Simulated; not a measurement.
## The perfect Pd wire of staggered 4-rings

Aim: is the Pd wire of staggered 4-rings a metal or a semiconductor?

Main program and level: unnamed code; DFT PBE, plane waves, PAW; relaxation of a wire's period, in the first sound run; inputs show where later runs differ.

## Step 1: Starting point

The cell holds 8 atoms: 8 Pd. Its edges and angles: a = 10.661 Å, b = 10.661 Å, c = 4.569 Å, α = 90.0°, β = 90.0°, γ = 90.0°. Vacuum lies along a and b. The structure's axis is c.

## Step 2: The relaxed wire

Band widths follow the bond lengths, so the wire is relaxed first. The atoms and the third cell vector are free; the box across stays fixed as vacuum. Moments are seeded so that a magnetic state can form if it lies lower. A Fermi-Dirac smearing is set since the result may be a metal. The pressure printed is a third of the stress's trace over the whole box, vacuum included; only the stress along the axis is relaxed.

input.yaml

```yaml
crystal:
  lattice:
    - [10.661, 0.0, 0.0]
    - [0.0, 10.661, 0.0]
    - [0.0, 0.0, 4.5690411773]
  atoms:
    - { symbol: Pd, position: [0.318919426, 0.50000938, 0.0], spin: 0.48 }
    - { symbol: Pd, position: [0.50000938, 0.681099334, 0.0], spin: 0.48 }
    - { symbol: Pd, position: [0.50000938, 0.318919426, 0.0], spin: 0.48 }
    - { symbol: Pd, position: [0.681099334, 0.50000938, 0.0], spin: 0.48 }
    - { symbol: Pd, position: [0.371959445, 0.628059314, 0.5], spin: 0.48 }
    - { symbol: Pd, position: [0.371959445, 0.371959445, 0.5], spin: 0.48 }
    - { symbol: Pd, position: [0.628059314, 0.628059314, 0.5], spin: 0.48 }
    - { symbol: Pd, position: [0.628059314, 0.371959445, 0.5], spin: 0.48 }
magnetization:
  spin_polarized: true
kpoints:
  mp_grid: { grid: [1, 1, 18] }
scf:
  occupations: { method: fermi_dirac, width: 0.05 }
hamiltonian:
  xc: pbe
relax:
  cell: { fix: [a, b, alpha, beta, gamma] }
  max_steps: 60
```

On the command line:

```console
> dft run input.yaml --threads 8 --pin off --max-ram 16384MiB --backend cpu --events-out ev --progress --plain --runs-dir out
```

Numbers of over 12 decimals in the logs are rounded to 6 here.

Output:

```text
Engine: dft, x86_64-unknown-linux-gnu
Pseudopotentials: kind: paw
Pseudopotential: Pd, paw, valence charge 18, recommended cutoff 420 eV (normal), Pd.paw
Functional definition: PBE
  parameter kappa = 0.804
  parameter beta = 0.066725
  exchange = pbe_x(kappa = kappa, mu = beta*pi^2/3)
  correlation = pbe_c(beta = beta)
Crystal: 8 atoms, lattice volume = 519.303 Å³
Basis set: ecut = 420 eV, 10179 PW (Γ), exchange–correlation on 144×144×64 points (8 copies of the dense FFT grid, shifted against one another)
Bands: 89, of which v1, the nominal top of the filled ones, is band 72 counted from 1 (71 counted from 0)
Symmetry: 16 space group operations
Space group: P4/mmm (ITA 123), of the structure as read, at distance tolerance 8.0e-5 Å
Magnetic group: BNS 123.339 (UNI 999), of the structure as read, at distance tolerance 8.0e-5 Å
k-points: 10 of 18
Non-local potential: Pd, projectors of the file, l = 0: 2, l = 1: 2, l = 2: 2, l = 3: 1
PAW form: soft (Blöchl's): semilocal exchange-correlation on the pseudo side does not see the compensation charge
PAW one-centre angular grid: Pd, 590 points (default); XC on 64 Gauss nodes
Initial density: superposition of atomic densities (neutral atoms: chi_scale 0, normalization atom)
Starting moments: Σ|m| = 3.84 μB on 8 of 8 sites
Initial wavefunctions: pseudopotential atomic-orbital guess
Functional: x = pbe(κ = 0.804, μ = 0.219515), c = pbe(β = 0.066725)
SCF iter   1: F=—  HF=-55780.333877 eV  |F-HF|=—  |Δ(HF+E_count)|=         —  Δρ=3.82e-2 (↑3.82e-2 ↓3.74e-2)  dr2=3.46e1  dr2_m=1.19e-1  M=3.887 μB ∫|m|=3.911 μB  β_m=1.00  ethr=3.10e-3  ⟨swp⟩=6.5  Hψ=7303  notcnv=0  defer=25
preconditioner: auto → LDOS  [metal: Δε(μ)=0.013 eV  Ē_g=4.723 eV  σ=0.050 eV  W_gap=0.06  n_scr=94 (ndim 8)  ℏωp=14.6 eV  f_vac=0.653  D(μ)=20.49/eV (n_scr^D=158)]
spin=Collinear: LDOS preconditioning applied to the charge; magnetization (m = ρ↑ − ρ↓) channel mixes plain (no charge-response kernel on spin).
SCF iter   2: F=—  HF=-55774.923615 eV  |F-HF|=—  |Δ(HF+E_count)|=    5.41e0  Δρ=1.95e-2 (↑1.68e-2 ↓1.95e-2)  dr2=9.49e0  dr2_m=1.93e-2  M=4.146 μB ∫|m|=4.233 μB  β_m=1.00  ethr=3.10e-3  ⟨swp⟩=2.7  Hψ=3426  notcnv=0  defer=106
SCF iter   3: F=—  HF=-55773.458953 eV  |F-HF|=—  |Δ(HF+E_count)|=    1.46e0  Δρ=7.59e-3 (↑7.59e-3 ↓6.78e-3)  dr2=1.34e0  dr2_m=1.16e-2  M=3.842 μB ∫|m|=3.969 μB  β_m=0.30  ethr=3.10e-3  ⟨swp⟩=2.2  Hψ=2998  notcnv=0  defer=123
SCF iter   4: F=—  HF=-55773.354391 eV  |F-HF|=—  |Δ(HF+E_count)|=   1.05e-1  Δρ=3.60e-3 (↑3.60e-3 ↓3.24e-3)  dr2=1.55e-1  dr2_m=2.20e-2  M=3.603 μB ∫|m|=3.739 μB  β_m=0.30  ethr=9.31e-4  ⟨swp⟩=2.2  Hψ=1997  notcnv=0  defer=125
SCF iter   5: F=—  HF=-55773.409533 eV  |F-HF|=—  |Δ(HF+E_count)|=   5.51e-2  Δρ=2.42e-3 (↑2.42e-3 ↓2.23e-3)  dr2=1.98e-2  dr2_m=1.87e-2  M=3.503 μB ∫|m|=3.638 μB  β_m=0.30  ethr=1.07e-4  ⟨swp⟩=3.2  Hψ=2905  notcnv=0  defer=125
SCF iter   6: F=—  HF=-55773.422296 eV  |F-HF|=—  |Δ(HF+E_count)|=   1.28e-2  Δρ=1.85e-3 (↑1.85e-3 ↓1.82e-3)  dr2=8.26e-3  dr2_m=1.26e-2  M=3.461 μB ∫|m|=3.595 μB  β_m=0.30  ethr=1.37e-5  ⟨swp⟩=2.0  Hψ=2097  notcnv=0  defer=125
SCF iter   7: F=—  HF=-55773.426994 eV  |F-HF|=—  |Δ(HF+E_count)|=   4.70e-3  Δρ=1.34e-3 (↑1.34e-3 ↓1.32e-3)  dr2=2.97e-4  dr2_m=8.32e-3  M=3.430 μB ∫|m|=3.562 μB  β_m=0.30  ethr=5.74e-6  ⟨swp⟩=2.3  Hψ=2624  notcnv=0  defer=125
SCF iter   8: F=—  HF=-55773.429310 eV  |F-HF|=—  |Δ(HF+E_count)|=   2.32e-3  Δρ=1.13e-3 (↑1.05e-3 ↓1.13e-3)  dr2=1.38e-4  dr2_m=5.63e-3  M=3.403 μB ∫|m|=3.533 μB  β_m=0.30  ethr=2.06e-7  ⟨swp⟩=2.0  Hψ=2563  notcnv=0  defer=125
SCF iter   9: F=—  HF=-55773.430826 eV  |F-HF|=—  |Δ(HF+E_count)|=   1.52e-3  Δρ=8.89e-4 (↑8.65e-4 ↓8.89e-4)  dr2=2.02e-5  dr2_m=3.65e-3  M=3.386 μB ∫|m|=3.514 μB  β_m=0.30  ethr=9.59e-8  ⟨swp⟩=2.0  Hψ=2668  notcnv=0  defer=128
Mixer restart at iter 9: flushing history
spin-set hold released at iteration 9 (site moments contracting): the magnetisation degrees of freedom join the quasi-Newton model from the next iteration; the mixer history was flushed
SCF iter  10: F=—  HF=-55773.432002 eV  |F-HF|=—  |Δ(HF+E_count)|=   1.18e-3  Δρ=7.48e-4 (↑6.89e-4 ↓7.48e-4)  dr2=2.66e-5  dr2_m=2.44e-3  M=3.369 μB ∫|m|=3.495 μB  β_m=0.51  ethr=1.40e-8  ⟨swp⟩=2.1  Hψ=3264  notcnv=0  defer=127
SCF iter  11: F=—  HF=-55773.433371 eV  |F-HF|=—  |Δ(HF+E_count)|=   1.37e-3  Δρ=1.97e-4 (↑1.87e-4 ↓1.97e-4)  dr2=2.13e-5  dr2_m=1.66e-4  M=3.313 μB ∫|m|=3.433 μB  β_m=0.72  ethr=1.40e-8  ⟨swp⟩=3.0  Hψ=3953  notcnv=0  defer=128
SCF iter  12: F=—  HF=-55773.433464 eV  |F-HF|=—  |Δ(HF+E_count)|=   9.36e-5  Δρ=5.81e-5 (↑1.81e-5 ↓5.81e-5)  dr2=2.84e-5  dr2_m=3.87e-6  M=3.290 μB ∫|m|=3.406 μB  β_m=0.72  ethr=1.40e-8  ⟨swp⟩=2.1  Hψ=3224  notcnv=0  defer=128
SCF iter  13: F=—  HF=-55773.433159 eV  |F-HF|=—  |Δ(HF+E_count)|=   3.05e-4  Δρ=1.25e-5 (↑9.51e-6 ↓1.25e-5)  dr2=3.41e-6  dr2_m=3.31e-7  M=3.288 μB ∫|m|=3.403 μB  β_m=0.74  ethr=1.40e-8  ⟨swp⟩=2.0  Hψ=2459  notcnv=0  defer=128
SCF iter  14: F=—  HF=-55773.433159 eV  |F-HF|=—  |Δ(HF+E_count)|=   2.18e-7  Δρ=7.59e-6 (↑4.98e-6 ↓7.59e-6)  dr2=1.22e-6  dr2_m=5.74e-8  M=3.286 μB ∫|m|=3.401 μB  β_m=0.64  ethr=2.37e-9  ⟨swp⟩=2.0  Hψ=2489  notcnv=0  defer=128
SCF iter  15: F=—  HF=-55773.433159 eV  |F-HF|=—  |Δ(HF+E_count)|=   1.67e-7  Δρ=3.57e-6 (↑1.99e-6 ↓3.57e-6)  dr2=1.08e-7  dr2_m=2.60e-8  M=3.286 μB ∫|m|=3.401 μB  β_m=0.78  ethr=8.46e-10  ⟨swp⟩=2.0  Hψ=2462  notcnv=0  defer=128
SCF iter  16: F=—  HF=-55773.433159 eV  |F-HF|=—  |Δ(HF+E_count)|=   5.83e-8  Δρ=1.16e-6 (↑8.05e-7 ↓1.16e-6)  dr2=1.34e-8  dr2_m=2.78e-9  M=3.286 μB ∫|m|=3.401 μB  β_m=0.89  ethr=6.94e-11  ⟨swp⟩=4.0  Hψ=5061  notcnv=0
SCF iter  17: F=-55773.433159 eV  HF=-55773.433159 eV  |F-HF|=2.12e-9  |Δ(HF+E_count)|=   7.04e-9  Δρ=5.56e-7 (↑3.08e-7 ↓5.56e-7)  dr2=2.86e-9  dr2_m=3.64e-10  M=3.286 μB ∫|m|=3.400 μB  ethr=9.33e-12  ⟨swp⟩=3.0  Hψ=4111  notcnv=0
SCF 1 converged in 17 iterations: F = -55773.433159 eV  dr2 = 2.86e-9
  greatest PAW one-centre occupation: 0.999 electrons in one spin orbital (limit 2), on the Pd atom at site 7 (counted from 0), in its partial waves of l = 0
relax step   1: F+E_penalty+E_count = -55773.43315911 eV  Δ(F+E_penalty+E_count) = +0.000e0 eV  max|allowed force component| = 5.954e-1 eV/Å  Δτ_max = 0.0000 Å  P = -1.397 GPa  Ω = 519.303 Å³  fix = [a, b, alpha, beta, gamma]  reactions: a -1.367, b -1.367 GPa  (17 SCF iters, dr2 threshold 1.00e-7 eV, accepted)
Crystal: 8 atoms, lattice volume = 513.658 Å³
[...]
iter 8 did not close the SCF: its close was put off for a magnetic moment that had not settled (scf_convergence_deferred on its scf_iter line)
SCF iter   8: F=-55773.605959 eV  HF=-55773.605960 eV  |F-HF|=4.62e-7  |Δ(HF+E_count)|=   3.46e-7  Δρ=6.88e-6 (↑1.98e-6 ↓6.88e-6)  dr2=5.62e-7  dr2_m=6.17e-8  M=3.446 μB ∫|m|=3.554 μB  β_m=0.87  ethr=5.56e-10  ⟨swp⟩=4.0  Hψ=5408  notcnv=0
SCF iter   9: F=-55773.605960 eV  HF=-55773.605960 eV  |F-HF|=1.40e-7  |Δ(HF+E_count)|=   8.33e-9  Δρ=2.86e-6 (↑1.52e-6 ↓2.86e-6)  dr2=1.69e-7  dr2_m=2.96e-9  M=3.446 μB ∫|m|=3.554 μB  ethr=3.90e-10  ⟨swp⟩=1.5  Hψ=4520  notcnv=0
SCF 3 converged in 9 iterations: F = -55773.605960 eV  dr2 = 1.69e-7
relax step   3: F+E_penalty+E_count = -55773.60595968 eV  Δ(F+E_penalty+E_count) = -1.578e-1 eV  max|allowed force component| = 1.131e-1 eV/Å  Δτ_max = 0.0673 Å  P = -0.210 GPa  Ω = 516.081 Å³  energy of the carried Pulay correction = +3.238e-4 eV  fix = [a, b, alpha, beta, gamma]  reactions: a -0.216, b -0.216 GPa  (9 SCF iters, dr2 threshold 8.00e-7 eV, accepted)
[...]
relax step   4: F+E_penalty+E_count = -55773.61086609 eV  Δ(F+E_penalty+E_count) = -4.906e-3 eV  max|allowed force component| = 1.971e-2 eV/Å  Δτ_max = 0.0094 Å  P = -0.002 GPa  Ω = 515.959 Å³  energy of the carried Pulay correction = +3.361e-4 eV  fix = [a, b, alpha, beta, gamma]  reactions: a -0.001, b -0.001 GPa  (7 SCF iters, dr2 threshold 7.99e-7 eV, accepted)
[...]
relax step   5: F+E_penalty+E_count = -55773.61101694 eV  Δ(F+E_penalty+E_count) = -1.509e-4 eV  max|allowed force component| = 5.821e-4 eV/Å  Δτ_max = 0.0023 Å  P = +0.035 GPa  Ω = 516.146 Å³  energy of the carried Pulay correction = +3.172e-4 eV  fix = [a, b, alpha, beta, gamma]  reactions: a +0.044, b +0.044 GPa  (7 SCF iters, dr2 threshold 2.43e-8 eV, accepted)
Initial wavefunctions: pseudopotential atomic-orbital guess (no wavefunctions were taken with the density)
iter 1 solved again at ethr=3.10e-7 eV; its pass at ethr=3.10e-3 eV (dr2=4.47e-4 eV) is discarded
SCF iter   1: F=—  HF=-55773.610278 eV  |F-HF|=—  |Δ(HF+E_count)|=         —  Δρ=5.71e-6 (↑5.71e-6 ↓5.45e-6)  dr2=1.23e-7  dr2_m=3.44e-9  M=3.501 μB ∫|m|=3.606 μB  β_m=0.30  ethr=3.10e-7  ⟨swp⟩=4.1  Hψ=13193  notcnv=0
eigensolver tolerance schedule: the retry pair's looser diagonalisation over-reported the residual by 3627.38 of it (diagonalisation noise at 0.57 of the residual, at the tolerance the schedule requests for it); recorded, not acted on — ethr = c·dr2/N_el stays at c = 1.0e-1
preconditioner: auto → LDOS  [metal: Δε(μ)=0.015 eV  Ē_g=5.737 eV  σ=0.050 eV  W_gap=0.08  n_scr=94 (ndim 8)  ℏωp=14.6 eV  f_vac=0.648  D(μ)=16.13/eV (n_scr^D=122)]
spin=Collinear: LDOS preconditioning applied to the charge; magnetization (m = ρ↑ − ρ↓) channel mixes plain (no charge-response kernel on spin).
SCF iter   2: F=—  HF=-55773.610649 eV  |F-HF|=—  |Δ(HF+E_count)|=   3.71e-4  Δρ=3.82e-6 (↑3.82e-6 ↓3.58e-6)  dr2=5.51e-8  dr2_m=2.53e-9  M=3.501 μB ∫|m|=3.606 μB  β_m=0.53  ethr=8.56e-11  ⟨swp⟩=3.2  Hψ=4098  notcnv=0
SCF iter   3: F=—  HF=-55773.610649 eV  |F-HF|=—  |Δ(HF+E_count)|=   3.84e-8  Δρ=9.98e-7 (↑8.71e-7 ↓9.98e-7)  dr2=1.07e-8  dr2_m=9.22e-10  M=3.501 μB ∫|m|=3.606 μB  β_m=0.56  ethr=3.83e-11  ⟨swp⟩=2.4  Hψ=2840  notcnv=0
SCF iter   4: F=—  HF=-55773.610649 eV  |F-HF|=—  |Δ(HF+E_count)|=   3.11e-9  Δρ=5.11e-7 (↑2.95e-7 ↓5.11e-7)  dr2=3.08e-9  dr2_m=2.38e-10  M=3.501 μB ∫|m|=3.606 μB  β_m=0.55  ethr=7.43e-12  ⟨swp⟩=2.1  Hψ=2735  notcnv=0
SCF iter   5: F=—  HF=-55773.610649 eV  |F-HF|=—  |Δ(HF+E_count)|=  6.40e-10  Δρ=2.28e-7 (↑1.82e-7 ↓2.28e-7)  dr2=9.95e-10  dr2_m=7.38e-11  M=3.501 μB ∫|m|=3.606 μB  β_m=0.65  ethr=2.14e-12  ⟨swp⟩=2.0  Hψ=2534  notcnv=0
SCF iter   6: F=-55773.610649 eV  HF=-55773.610649 eV  |F-HF|=0.00e0  |Δ(HF+E_count)|=  1.96e-10  Δρ=9.26e-8 (↑9.26e-8 ↓7.90e-8)  dr2=3.26e-11  dr2_m=2.60e-11  M=3.501 μB ∫|m|=3.606 μB  ethr=1.00e-12  ⟨swp⟩=3.2  Hψ=5926  notcnv=0
SCF 6 converged in 6 iterations: F = -55773.610649 eV  dr2 = 3.26e-11
relax step   6: F+E_penalty+E_count = -55773.61064896 eV  Δ(F+E_penalty+E_count) = +3.680e-4 eV  max|allowed force component| = 6.197e-4 eV/Å  Δτ_max = 0.0000 Å  P = +0.037 GPa  Ω = 516.146 Å³  fix = [a, b, alpha, beta, gamma]  reactions: a +0.045, b +0.045 GPa  stress off target by 2.11e-2 GPa on what of the cell is left free  SCF on the basis re-selected at this cell (its energy is not comparable with the rows above)  (6 SCF iters)
basis re-selected at this cell: Δ(F+E_penalty+E_count) = +3.680e-4 eV, ΔP = +0.002 GPa vs the last step (what re-selecting the basis moved, of the pressure what is left beyond the Pulay correction that the steps carried, after the strain that the cell walked since its last selection, with what the two solves' SCF thresholds leave and, on support functions, any second-order correction that the steps lacked; it is no m [...]
SCF converged after 6 iterations
Magnetization: 3.5011 μB (73.7506 up, 70.2494 down)
Absolute magnetization: 3.6063 μB (∫|ρ↑−ρ↓|, with the PAW one-centre terms)
Spin contamination: 0.0135 ħ² per cell (⟨S²⟩ above its minimum at these occupations)
Per-site moments (μB) at R_I (Å): [(0.381415, 1.088046), (0.381415, 1.088046), (0.381415, 1.088046), (0.381415, 1.088046), (0.383363, 1.088830), (0.383363, 1.088830), (0.383363, 1.088830), (0.383363, 1.088830)]
Free energy (F): -55773.610649 eV
Harris-Foulkes:  -55773.610649 eV  (|F-HF|=0.00e0)
Internal energy: -55773.478894 eV  (E = F + TS)
E sigma→0 (E₀):  -55773.544771 eV
Entropy (-TS):   -0.131755 eV (-16.469 meV/atom)
Fermi energy:    0.886060 eV
--- Per-component energies (eV) ---
  E_band       = -3739.253362
  E_kinetic    = 4114.036957
  E_local      = -67980.331471  (includes V_loc(G=0)·N_el)
  E_nonlocal   = 1748.259348
  E_hartree    = 31352.383259
  E_xc         = -1337.800593
  E_vxc        = -1676.145721  (∫ρ·V_xc dr)
  E_paw        = -30010.837297  (= ΣΔE_a)
  E_vpaw       = -2649.840643  (= ΣTr[D̂ρ^β])
  E_aug_tail   = 0.001617  (compensation charges beyond the density's cutoff)
  E_ewald      = 6340.809285
  E_smearing   = -0.131755  (= −TS)
  E_closure    = -0.000000  (closes the sum)
  Σ components = -55773.610649   (vs F -55773.610649, Δ=0.00e0)
--- Forces (eV/Å), atoms counted from 1 ---
  atom   1  Pd    -0.00031340     0.00000000    -0.00000000
  atom   2  Pd    -0.00000000     0.00031340    -0.00000000
  atom   3  Pd     0.00000000    -0.00031340     0.00000000
  atom   4  Pd     0.00031340     0.00000000     0.00000000
  atom   5  Pd    -0.00061974     0.00061974    -0.00000000
  atom   6  Pd    -0.00061974    -0.00061974     0.00000000
  atom   7  Pd     0.00061974     0.00061974     0.00000000
  atom   8  Pd     0.00061974    -0.00061974     0.00000000
  max |Σ_I F_I| component: 2.02e-26 eV/Å
--- Stress (GPa, compression-positive) ---
        0.045138       0.000000      -0.000000
        0.000000       0.045138       0.000000
       -0.000000       0.000000       0.021070
  P = ⅓ Tr σ = 0.0371 GPa (0.371 kbar)
--- Relaxed structure (5 steps of the walk, 5 accepted, 1 SCFs on fresh bases) ---
  F+E_penalty+E_count = -55773.61064896 eV   max|allowed force component| = 6.197e-4 eV/Å   (the final SCF, on the basis selected at the relaxed cell)
  cell:  # Å, volume = 516.1458 Å³
    - [10.661, 0.0, 0.0]
    - [0.0, 10.661, 0.0]
    - [0.0, 0.0, 4.541262]
  atoms:
    - { symbol: Pd, position: [0.325061, 0.50000937975, 0.0] }
    - { symbol: Pd, position: [0.50000937975, 0.674958, 0.0] }
    - { symbol: Pd, position: [0.50000937975, 0.325061, 0.0] }
    - { symbol: Pd, position: [0.674958, 0.50000937975, 0.0] }
    - { symbol: Pd, position: [0.376213, 0.623806, 0.5] }
    - { symbol: Pd, position: [0.376213, 0.376213, 0.5] }
    - { symbol: Pd, position: [0.623806, 0.623806, 0.5] }
    - { symbol: Pd, position: [0.623806, 0.376213, 0.5] }
```

It took 37 s on 8 threads of Intel Xeon Platinum 8375C at 2.90GHz (Ice Lake), shared host; peak memory 2.2 GiB; 4.6 min of CPU time.

The steps of the relaxation:

```
step  energy less that of the first step (eV)  largest force component (eV/Å)  pressure (GPa)  volume (Å³)
   1                                   0.0000                          0.5954           -1.40       519.30
   2                                  -0.0150                          0.7229            1.63       513.66
   3                                  -0.1728                          0.1131           -0.21       516.08
   4                                  -0.1777                          0.0197            0.00       515.96
   5                                  -0.1779                          0.0006            0.03       516.15
  6*                                  -0.1775                          0.0006            0.04       516.15
```

Relaxation steps marked * repeat the geometry before them on a plane-wave basis chosen anew for their cell, so energy and pressure can jump there.

The run keeps the 16 symmetry operations that it works with, so distortions that break them were not tested.

| cell as run | before | after | change |
| --- | --- | --- | --- |
| c (Å) | 4.569 | 4.541 | -0.6 % |

The atoms that moved most (Å, along periodic axes as changes of fractional coordinates times the final cell, across vacuum about the mean position):

```csv
atom,dx,dy,dz,length
Pd2,0.000,-0.065,0.000,0.065
Pd4,-0.065,0.000,0.000,0.065
Pd1,0.065,0.000,0.000,0.065
Pd3,0.000,0.065,0.000,0.065
Pd6,0.045,0.045,0.000,0.064
Pd5,0.045,-0.045,0.000,0.064
Pd8,-0.045,0.045,0.000,0.064
Pd7,-0.045,-0.045,0.000,0.064
```

This step gave:

```yaml
energy_at_zero_smearing: -55773.5448 eV
total_moment: 3.501 μB
absolute_moment: 3.606 μB
cell_length_along_the_wire: 4.541 Å
```

Site moment by atom:

```
atom  site moment (μB)
 Pd1             0.381
 Pd2             0.381
 Pd3             0.381
 Pd4             0.381
 Pd5             0.383
 Pd6             0.383
 Pd7             0.383
 Pd8             0.383
```

The cell's length comes to 4.541 Å with an absolute moment of 3.61 μB a cell.

[end of part 1 of 4]

[Logs are printed without paths, hosts, clocks, repeated set-up lines and the standing remarks that a program may print on its own settings, such as how far it seeks lower states.]

[Hosts, paths, dates, database ids (printed as entryN), source tags and the programs' standing remarks are cut or masked in the printed files.]
